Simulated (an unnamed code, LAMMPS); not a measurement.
# Molecular dynamics of glassy 71SiO2-12Al2O3-8ZnO-8Li2O (mol %) (152 atoms), part 2 of 3

Aim: follow glassy 71SiO2-12Al2O3-8ZnO-8Li2O (mol %) (152 atoms) for a short time with forces from DFT, then look at structure and electrons in the last frame.

unnamed code; Kohn-Sham DFT, PBE, PAW (set soft_2), plane waves.

The cell: 34 Si, 12 Al, 4 Zn, 8 Li and 94 O. The quench rate of 50 K/ps is many orders above laboratory rates. The starting topology of bonds comes from the classical model. Sampling is at Γ alone, for a cell whose shortest periodic width is 12 Å.

So far. Step 3 (Dynamics started at 400 K): Mean square displacement from the first frame to the last: Si 0.038 Å², Al 0.063 Å², Zn 0.087 Å², Li 0.45 Å², O 0.076 Å².

### Step 3. Dynamics started at 400 K (continued)

The mean square displacement by time lag:

| time lag (fs) | Al (Å²) | Li (Å²) | O (Å²) | Si (Å²) | Zn (Å²) |
| --- | --- | --- | --- | --- | --- |
| 1.0 | 5.1e-5 | 1.9e-4 | 7.5e-5 | 4.7e-5 | 2.2e-5 |
| 4.0 | 8.2e-4 | 0.00305 | 0.00118 | 7.5e-4 | 3.5e-4 |
| 6.0 | 0.00183 | 0.00681 | 0.00260 | 0.00165 | 7.7e-4 |
| 9.0 | 0.00403 | 0.0151 | 0.00557 | 0.00353 | 0.00172 |
| 12.0 | 0.00690 | 0.0262 | 0.00924 | 0.00584 | 0.00303 |
| 16.0 | 0.0114 | 0.0448 | 0.0146 | 0.00914 | 0.00527 |
| 18.0 | 0.0138 | 0.0553 | 0.0174 | 0.0108 | 0.00660 |
| 21.0 | 0.0173 | 0.0723 | 0.0213 | 0.0130 | 0.00884 |
| 24.0 | 0.0206 | 0.0904 | 0.0251 | 0.0150 | 0.0113 |
| 26.0 | 0.0226 | 0.103 | 0.0275 | 0.0163 | 0.0131 |
| 30.0 | 0.0261 | 0.128 | 0.0320 | 0.0185 | 0.0171 |
| 33.0 | 0.0283 | 0.147 | 0.0353 | 0.0200 | 0.0203 |
| 36.0 | 0.0300 | 0.165 | 0.0386 | 0.0214 | 0.0236 |
| 38.0 | 0.0311 | 0.177 | 0.0407 | 0.0222 | 0.0260 |
| 42.0 | 0.0330 | 0.200 | 0.0449 | 0.0239 | 0.0309 |

Over the second half of 84 fs the temperature averages 502 K with swings of 14 K r.m.s. The conserved energy stays within 0.14 meV/atom, peak to peak. From first frame to last Li has the largest mean square displacement, 0.45 Å² at the end; the farthest move is 1.57 Å. The mean temperature of 502 K lies well off the 400 K of the input, so the thermostat hasn't yet brought the run to equilibrium. The count of bonds goes from 230 in the first frame to 230 in the last, by one set of cutoffs: 3 pairs passed out of them and 3 came within. The run spans 0.08 ps, too short for its means to be equilibrium values.

### Step 4. Distances and neighbours late in the run

The g(r) is a mean over the second half; what follows it is taken at the last frame.

Density 2.66 g/cm³, 12.75 Å³ an atom.

Mean of 16 frames. g(r), total and by pair (bins of 0.2 Å):

| r (Å) | total | O-O | O-Si | O-Al | O-Li | O-Zn | Si-Si |
| --- | --- | --- | --- | --- | --- | --- | --- |
| 1.50 | 0.84 | 0.00 | 3.04 | 0.00 | 0.00 | 0.00 | 0.00 |
| 1.70 | 3.23 | 0.00 | 9.12 | 6.83 | 0.59 | 0.12 | 0.00 |
| 1.90 | 0.73 | 0.00 | 0.10 | 3.44 | 3.33 | 4.44 | 0.00 |
| 2.10 | 0.25 | 0.00 | 0.00 | 0.39 | 2.22 | 2.17 | 0.00 |
| 2.30 | 0.10 | 0.04 | 0.00 | 0.00 | 1.05 | 0.61 | 0.00 |
| 2.50 | 0.71 | 1.67 | 0.00 | 0.01 | 0.35 | 0.43 | 0.00 |
| 2.70 | 1.52 | 3.59 | 0.00 | 0.12 | 0.32 | 0.86 | 0.08 |
| 2.90 | 0.93 | 1.64 | 0.10 | 0.26 | 0.30 | 0.58 | 1.55 |
| 3.10 | 1.04 | 0.85 | 0.41 | 0.31 | 0.39 | 0.32 | 3.96 |
| 3.30 | 0.89 | 0.69 | 0.75 | 0.63 | 1.36 | 0.49 | 1.03 |
| 3.50 | 0.83 | 0.72 | 1.16 | 0.60 | 1.06 | 1.25 | 0.03 |
| 3.70 | 0.96 | 0.73 | 1.37 | 1.23 | 1.27 | 1.50 | 0.23 |
| 3.90 | 0.99 | 0.52 | 1.58 | 1.64 | 1.21 | 1.21 | 0.66 |
| 4.10 | 1.23 | 0.68 | 1.93 | 2.01 | 1.52 | 1.05 | 1.06 |
| 4.30 | 1.23 | 0.86 | 1.60 | 2.07 | 1.18 | 1.33 | 1.13 |
| 4.50 | 1.02 | 0.97 | 0.88 | 1.25 | 1.14 | 1.56 | 1.24 |
| 4.70 | 0.90 | 1.14 | 0.72 | 0.67 | 0.73 | 1.02 | 0.86 |
| 4.90 | 1.02 | 1.41 | 0.62 | 0.49 | 0.66 | 0.60 | 1.30 |
| 5.10 | 1.08 | 1.44 | 0.74 | 0.55 | 0.85 | 0.77 | 1.45 |
| 5.30 | 1.06 | 1.31 | 0.88 | 0.79 | 0.85 | 0.68 | 1.27 |
| 5.50 | 0.95 | 0.99 | 0.95 | 0.66 | 0.91 | 0.86 | 1.05 |
| 5.70 | 0.96 | 0.94 | 0.96 | 0.80 | 0.97 | 0.56 | 1.03 |
| 5.90 | 0.92 | 0.77 | 1.01 | 1.05 | 1.09 | 0.73 | 0.95 |
| 6.10 | 0.97 | 0.78 | 1.18 | 1.23 | 1.10 | 1.17 | 0.68 |

Bonds by pair of elements; cutoffs follow the first minimum of g(r), held within bounds set by covalent radii, and pairs that aren't listed don't count as bonded:

| pair A-B | cutoff (Å) | bonds | mean length (Å) | spread (Å) | shortest (Å) | B about A | A about B |
| --- | --- | --- | --- | --- | --- | --- | --- |
| O-Si | 2.16 | 136 | 1.64 | 0.049 | 1.54 | 1.45 | 4 |
| O-Al | 2.38 | 50 | 1.80 | 0.096 | 1.65 | 0.532 | 4.17 |
| O-Li | 2.48 | 30 | 2.03 | 0.198 | 1.64 | 0.319 | 3.75 |
| O-Zn | 2.43 | 14 | 1.99 | 0.15 | 1.76 | 0.149 | 3.5 |

How many atoms have how many bonded neighbours:

| element | mean | 2 | 3 | 4 | 5 |
| --- | --- | --- | --- | --- | --- |
| Al | 4.17 | 0 | 0 | 10 | 2 |
| Li | 3.75 | 1 | 1 | 5 | 1 |
| O | 2.45 | 54 | 38 | 2 | 0 |
| Si | 4 | 0 | 0 | 34 | 0 |
| Zn | 3.5 | 0 | 2 | 2 | 0 |

Bond angles, per cent of each kind in bins of 5°:

| angle (°) | O-Si-O | O-Al-O | Si-O-Si | O-Li-O | Al-O-Si |
| --- | --- | --- | --- | --- | --- |
| 65–70 | 0.0 | 0.0 | 0.0 | 2.3 | 0.0 |
| 70–75 | 0.0 | 0.0 | 0.0 | 9.1 | 0.0 |
| 75–80 | 0.0 | 2.5 | 0.0 | 4.5 | 0.0 |
| 80–85 | 0.0 | 6.2 | 0.0 | 4.5 | 0.0 |
| 85–90 | 0.0 | 6.2 | 0.0 | 9.1 | 0.0 |
| 90–95 | 1.0 | 2.5 | 0.0 | 6.8 | 0.0 |
| 95–100 | 6.9 | 5.0 | 0.0 | 4.5 | 0.0 |
| 100–105 | 17.6 | 17.5 | 0.0 | 9.1 | 2.5 |
| 105–110 | 28.9 | 17.5 | 0.0 | 6.8 | 0.0 |
| 110–115 | 23.0 | 18.8 | 2.1 | 4.5 | 2.5 |
| 115–120 | 16.7 | 10.0 | 4.3 | 9.1 | 7.5 |
| 120–125 | 5.4 | 3.8 | 12.8 | 0.0 | 12.5 |
| 125–130 | 0.0 | 3.8 | 10.6 | 9.1 | 10.0 |
| 130–135 | 0.5 | 0.0 | 10.6 | 0.0 | 10.0 |
| 135–140 | 0.0 | 1.2 | 12.8 | 6.8 | 10.0 |
| 140–145 | 0.0 | 0.0 | 17.0 | 2.3 | 15.0 |
| 145–150 | 0.0 | 1.2 | 6.4 | 2.3 | 12.5 |
| 150–155 | 0.0 | 1.2 | 4.3 | 2.3 | 7.5 |
| 155–160 | 0.0 | 1.2 | 8.5 | 4.5 | 5.0 |
| 160–165 | 0.0 | 1.2 | 4.3 | 0.0 | 2.5 |
| 165–170 | 0.0 | 0.0 | 4.3 | 2.3 | 2.5 |
| 170–175 | 0.0 | 0.0 | 2.1 | 0.0 | 0.0 |

Bond angles (no mean is given where the spread exceeds 20°):

| angle | count | mean (°) | spread (°) |
| --- | --- | --- | --- |
| O-Si-O | 204 | 109 | 6.5 |
| O-Al-O | 80 | 108 | 16.2 |
| Si-O-Si | 47 | 140 | 14.6 |
| O-Li-O | 44 | - | - |
| Al-O-Si | 40 | 136 | 14.3 |

Oxygen atoms by the number of network formers (Si, P, Ge, B, Al, As, Ga) bound to them:

| network formers bound to O | O atoms | per cent |
| --- | --- | --- |
| 0 | 0 | 0 |
| 1 | 10 | 10.6 |
| 2 | 76 | 80.9 |
| 3 | 8 | 8.5 |

Network units: each former by its oxygen neighbours and how many of them bridge to another former:

| former | O neighbours | bridging O | atoms |
| --- | --- | --- | --- |
| Si | 4 | 3 | 10 |
| Si | 4 | 4 | 24 |
| Al | 4 | 4 | 10 |
| Al | 5 | 5 | 2 |

Bond length by coordination (bonds to H left out):

| element | coordination | atoms | mean bond length (Å) |
| --- | --- | --- | --- |
| Al | 4 | 10 | 1.78 |
| Al | 5 | 2 | 1.86 |
| Li | 2 | 1 | 1.73 |
| Li | 3 | 1 | 1.99 |
| Li | 4 | 5 | 2.06 |
| Li | 5 | 1 | 2.07 |
| O | 2 | 54 | 1.65 |
| O | 3 | 38 | 1.83 |
| O | 4 | 2 | 1.96 |
| Zn | 3 | 2 | 1.94 |
| Zn | 4 | 2 | 2.03 |

Rings of the network by King's shortest-path rule, up to 12 atoms, one path for each pair of neighbours; H, halogens, alkali and alkaline-earth atoms are left out, and the last column divides by all other atoms, bonded or not:

| ring size (atoms) | rings | per network atom |
| --- | --- | --- |
| 4 | 3 | 0.021 |
| 6 | 6 | 0.042 |
| 8 | 13 | 0.09 |
| 10 | 33 | 0.229 |
| 12 | 41 | 0.285 |

For some of the pairs, g(r) has its first main peak near 2.7 Å (O-O), 1.6 Å (O-Si), 1.8 Å (O-Al), 2.0 Å (O-Li), 1.9 Å (O-Zn) and 3.1 Å (Si-Si). With the cutoffs above, 83 % of Al atoms have 4, 62 % of Li atoms have 4, 57 % of O atoms have 2 and all Si atoms have 4 bonded neighbours. The O-Si-O angle averages 109° with a spread of 6°. Counting bonds to Si and Al alone, not to Zn, 81 % of the oxygens join two of these atoms and 11 % one; 8 % join three. The commonest Si unit has 4 oxygens, 4 of them shared with other formers (24 of 34 atoms). Rings of 12 atoms are the most common (43 % of those counted); sizes run from 4 to 12, where the search stops.

### Step 5. Single point at the last frame

The last frame is solved once more, with the analyses that the dynamics left out.

input.yaml

```yaml
crystal:
  lattice:
    - [12.46647, 0.0, 0.0]
    - [0.0, 12.46647, 0.0]
    - [0.0, 0.0, 12.46647]
  atoms:
    - { symbol: Si, position: [0.58583, 0.81816, 0.23324] }
    - { symbol: Si, position: [0.45314, 0.09689, 0.99734] }
    - { symbol: Si, position: [0.12322, 0.05766, 0.9016] }
    - { symbol: Si, position: [0.5349, 0.52515, 0.99631] }
    - { symbol: Si, position: [0.90273, 0.69557, 0.25103] }
    - { symbol: Si, position: [0.3964, 0.55981, 0.41066] }
    - { symbol: Si, position: [0.01141, 0.98782, 0.68681] }
    - { symbol: Si, position: [0.20977, 0.63874, 0.77974] }
    - { symbol: Si, position: [0.45229, 0.29902, 0.74931] }
    - { symbol: Si, position: [0.39064, 0.95419, 0.27376] }
    - { symbol: Si, position: [0.70615, 0.26486, 0.80547] }
    - { symbol: Si, position: [0.38979, 0.52659, 0.65414] }
    - { symbol: Si, position: [0.65184, 0.54012, 0.39235] }
    - { symbol: Si, position: [0.87539, 0.89897, 0.38124] }
    - { symbol: Si, position: [0.41975, 0.85588, 0.97203] }
    - { symbol: Si, position: [0.76166, 0.90142, 0.06815] }
    - { symbol: Si, position: [0.1596, 0.357, 0.08117] }
    - { symbol: Si, position: [0.62901, 0.77692, 0.9135] }
    - { symbol: Si, position: [0.19307, 0.17958, 0.42983] }
    - { symbol: Si, position: [0.31307, 0.66004, 0.01264] }
    - { symbol: Si, position: [0.80674, 0.35284, 0.36633] }
    - { symbol: Si, position: [0.88569, 0.76551, 0.68828] }
    - { symbol: Si, position: [0.04198, 0.38064, 0.47828] }
    - { symbol: Si, position: [0.30995, 0.79852, 0.45335] }
    - { symbol: Si, position: [0.40999, 0.16593, 0.53602] }
    - { symbol: Si, position: [0.9831, 0.62868, 0.84966] }
    - { symbol: Si, position: [0.67587, 0.6162, 0.16881] }
    - { symbol: Si, position: [0.11295, 0.94378, 0.47088] }
    - { symbol: Si, position: [0.23595, 0.28583, 0.85433] }
    - { symbol: Si, position: [0.88082, 0.40864, 0.87462] }
    - { symbol: Si, position: [0.51016, 0.17492, 0.3341] }
    - { symbol: Si, position: [0.41344, 0.00035, 0.78645] }
    [... 114 atom lines left out ...]
    - { symbol: O, position: [0.09584, 0.56581, 0.79015] }
    - { symbol: O, position: [0.5279, 0.54973, 0.41674] }
    - { symbol: O, position: [0.82068, 0.01644, 0.33322] }
    - { symbol: O, position: [0.9694, 0.36169, 0.78808] }
    - { symbol: O, position: [0.22301, 0.60904, 0.08876] }
    - { symbol: O, position: [0.75651, 0.08887, 0.53201] }
kpoints:
  mp_grid: { grid: [1, 1, 1] }
hamiltonian:
  xc: pbe
scf:
  occupations: { method: fixed }
output:
  forces: true
  stress: true
  populations: true
  dos:
    method: { smearing: { sigma: 0.15 } }
    de: 0.1
    projected: { site_lists: { Al: [Al], Li: [Li], O: [O], Si: [Si], Zn: [Zn] } }
  eigenvalues: true
  write_density: true
  write_potential: true
  volumetric_format: npy
```

Run with:

```
> dft run input.yaml --threads 4 --pin off --max-ram 8192MiB --backend cpu --events-out ev --progress --plain --runs-dir out
```

Numbers of over 12 decimals in the logs are rounded to 6 here.

The program printed:

```text
[...]
Crystal: 152 atoms, lattice volume = 1937.450 Å³
Basis set: ecut = 420 eV, 37705 PW (Γ), exchange–correlation on 180×180×180 points (8 copies of the dense FFT grid, shifted against one another)
Bands: 556, of which v1, the nominal top of the filled ones, is band 404 counted from 1 (403 counted from 0)
Symmetry: 1 space group operations
[...]
k-points: 1
[...]
SCF iter   1: F=—  HF=-96477.074782 eV  |F-HF|=—  |Δ(HF+E_count)|=         —  Δρ=2.16e-3  dr2=1.17e-1  ethr=1.77e-3  ⟨swp⟩=5.0  Hψ=2008  notcnv=0  defer=150
[...]
SCF iter  10: F=-96477.087957 eV  HF=-96477.087957 eV  |F-HF|=3.29e-9  |Δ(HF+E_count)|=   5.55e-8  Δρ=1.19e-6  dr2=2.48e-8  ethr=1.24e-11  ⟨swp⟩=21.0  Hψ=5030  notcnv=0
SCF 1 converged in 10 iterations: F = -96477.087957 eV  dr2 = 2.48e-8
[...]
SCF converged after 10 iterations
Free energy (F): -96477.087957 eV
[...]
Internal energy: -96477.087957 eV  (E = F + TS)
E sigma→0 (E₀):  -96477.087957 eV
Fermi energy:    3.386723 eV
[...]
--- Forces (eV/Å), atoms counted from 1 ---
  atom   1  Si     2.05973839     1.87974101    -0.95136221
  atom   2  Si     0.13157536     0.72035294     2.24322817
  atom   3  Si     1.08593608     0.68377622    -1.21516320
  atom   4  Si    -0.04579323    -1.82644039    -0.00298614
  atom   5  Si     1.79821218    -2.34467104     0.63633036
  atom   6  Si    -0.86014181    -1.38495304    -0.04480898
  atom   7  Si     0.04172598    -1.30758072    -2.55693954
  atom   8  Si    -0.40574487     3.22083371    -0.02994860
  atom   9  Si     2.05160433    -0.45216067    -0.48193586
  atom  10  Si    -1.12733120     0.70039212     0.03024642
  atom  11  Si    -0.68223788    -1.81067957     0.90111865
  atom  12  Si     0.73112154    -0.67334234     0.21081388
  atom  13  Si     1.07559200    -1.65144828    -0.65344915
  atom  14  Si    -1.48497665     2.37528251    -0.29288793
[...]
atom 151  O      1.82900608     0.55325779     0.29471226
  atom 152  O      0.01918384    -0.27668029     0.60726226
  max |Σ_I F_I| component: 8.93e-5 eV/Å
--- Stress (GPa, compression-positive) ---
        0.714370       1.182820      -0.310325
        1.182826       0.463881      -0.405654
       -0.310328      -0.405660       3.905139
  P = ⅓ Tr σ = 1.6945 GPa (16.945 kbar)
--- Band table (eV) ---
[...]
--- Löwdin populations: 152 sites ---
  site symbol       q [e]
     0     Si      2.2418
     1     Si      2.3078
     2     Si      2.2540
[...]
151      O      6.8478
  spilling = 0.011845 (of n_electrons = 808.000000)
```

It took 58 s on 4 threads of Intel Xeon Platinum 8488C (Sapphire Rapids), shared host; peak memory 3.1 GiB; 2.3 min of CPU time.

The run gave:

* free energy: -96477.0880 eV
* free energy per atom: -634.7177 eV/atom
* SCF cycles: 10
* pressure: 1.694 GPa
* r.m.s. force component: 1.05 eV/Å
* longest force: 4.481 eV/Å
* Fermi energy: 3.387 eV
* gap (highest filled to lowest empty level): 3.607 eV
* spilling of the projection: 0.01184

Neighbours are counted within 2.16 Å (O-Si), 2.38 Å (O-Al), 2.48 Å (O-Li), 2.43 Å (O-Zn), the cutoffs taken from the dynamics.

Length of the force by element and coordination:

| element | coordination | atoms | mean length of the force (eV/Å) | spread | least | most |
| --- | --- | --- | --- | --- | --- | --- |
| Al | all | 12 | 1.87 | 0.887 | 0.549 | 3.74 |
| Al | 4 | 10 | 1.82 | 0.930 | 0.549 | 3.74 |
| Al | 5 | 2 | 2.12 | 0.559 | 1.57 | 2.68 |
| Li | all | 8 | 0.645 | 0.318 | 0.209 | 1.30 |
| Li | 2 | 1 | 1.30 | 0 | 1.30 | 1.30 |
| Li | 3 | 1 | 0.431 | 0 | 0.431 | 0.431 |
| Li | 4 | 5 | 0.644 | 0.168 | 0.383 | 0.830 |
| Li | 5 | 1 | 0.209 | 0 | 0.209 | 0.209 |
| O | all | 94 | 1.52 | 0.751 | 0.315 | 4.11 |
| O | 2 | 54 | 1.58 | 0.806 | 0.315 | 4.11 |
| O | 3 | 38 | 1.41 | 0.661 | 0.390 | 3.09 |
| O | 4 | 2 | 1.66 | 0.529 | 1.13 | 2.19 |
| Si | all | 34 | 2.12 | 0.763 | 0.925 | 4.48 |
| Zn | all | 4 | 1.21 | 0.303 | 0.806 | 1.66 |
| Zn | 3 | 2 | 1.42 | 0.246 | 1.17 | 1.66 |
| Zn | 4 | 2 | 1.00 | 0.194 | 0.806 | 1.20 |

Löwdin charges by element and coordination (they lack the spilled electrons, 0.063 e an atom on average):

| element | coordination | atoms | mean charge (e) | spread | least | most |
| --- | --- | --- | --- | --- | --- | --- |
| Al | all | 12 | 1.35 | 0.0219 | 1.31 | 1.39 |
| Al | 4 | 10 | 1.35 | 0.024 | 1.31 | 1.39 |
| Al | 5 | 2 | 1.35 | 0.0029 | 1.35 | 1.36 |
| Li | all | 8 | 0.830 | 0.0208 | 0.801 | 0.860 |
| Li | 2 | 1 | 0.824 | 0 | 0.824 | 0.824 |
| Li | 3 | 1 | 0.854 | 0 | 0.854 | 0.854 |
| Li | 4 | 5 | 0.832 | 0.0201 | 0.806 | 0.860 |
| Li | 5 | 1 | 0.801 | 0 | 0.801 | 0.801 |
| O | all | 94 | -0.830 | 0.0639 | -1.02 | -0.739 |
| O | 2 | 54 | -0.801 | 0.0439 | -0.956 | -0.739 |
| O | 3 | 38 | -0.863 | 0.0638 | -0.992 | -0.744 |
| O | 4 | 2 | -0.948 | 0.0741 | -1.02 | -0.874 |
| Si | all | 34 | 1.73 | 0.0403 | 1.63 | 1.82 |
| Zn | all | 4 | 1.50 | 0.0084 | 1.49 | 1.51 |
| Zn | 3 | 2 | 1.50 | 0.01 | 1.49 | 1.51 |
| Zn | 4 | 2 | 1.51 | 0.0016 | 1.50 | 1.51 |

States in the cell by windows of 1 eV, zero at the Fermi level; the larger projections on atomic orbitals stand beside the total:

| from (eV) | to (eV) | total | O p | Si p | Zn d | O s |
| --- | --- | --- | --- | --- | --- | --- |
| -18 | -17 | 67.5 | 0.6 | 8.0 | 0.1 | 53.4 |
| -17 | -16 | 20.2 | 0.2 | 1.9 | 0.1 | 16.4 |
| -16 | -15 | 0.5 | 0.0 | 0.1 | 0.0 | 0.4 |
| -15 | -10 | 0.0 | 0.0 | 0.0 | 0.0 | 0.0 |
| -10 | -9 | 11.1 | 7.3 | 0.5 | 0.0 | 0.5 |
| -9 | -8 | 21.5 | 14.5 | 1.3 | 0.1 | 1.0 |
| -8 | -7 | 24.3 | 17.2 | 2.2 | 0.2 | 1.0 |
| -7 | -6 | 46.6 | 33.6 | 6.0 | 2.3 | 0.9 |
| -6 | -5 | 66.8 | 42.0 | 7.1 | 13.0 | 1.1 |
| -5 | -4 | 71.3 | 44.6 | 4.9 | 16.0 | 1.8 |
| -4 | -3 | 93.7 | 77.9 | 4.6 | 3.7 | 2.6 |
| -3 | -2 | 105.2 | 95.2 | 2.7 | 1.7 | 1.6 |
| -2 | -1 | 108.6 | 101.3 | 1.7 | 1.6 | 1.0 |
| -1 | 0 | 53.3 | 50.1 | 0.6 | 1.0 | 0.4 |
| 0 | 1 | 1.6 | 1.5 | 0.0 | 0.0 | 0.0 |
| 1 | 3 | 0.0 | 0.0 | 0.0 | 0.0 | 0.0 |
| 3 | 4 | 2.0 | 0.1 | 0.0 | 0.0 | 0.5 |
| 4 | 5 | 6.8 | 1.0 | 0.5 | 0.0 | 1.0 |

With fixed occupations the program's Fermi level is the highest filled level; weight inside the gap is the broadening of levels at its edges.

Between -26 and -18 eV lie 100 more states.

[end of part 2 of 3]

[Logs are printed without paths, hosts, clocks, repeated set-up lines and the standing remarks that a program may print on its own settings, such as how far it seeks lower states.]

[Hosts, paths, dates, database ids (printed as entryN), source tags and the programs' standing remarks are cut or masked in the printed files.]
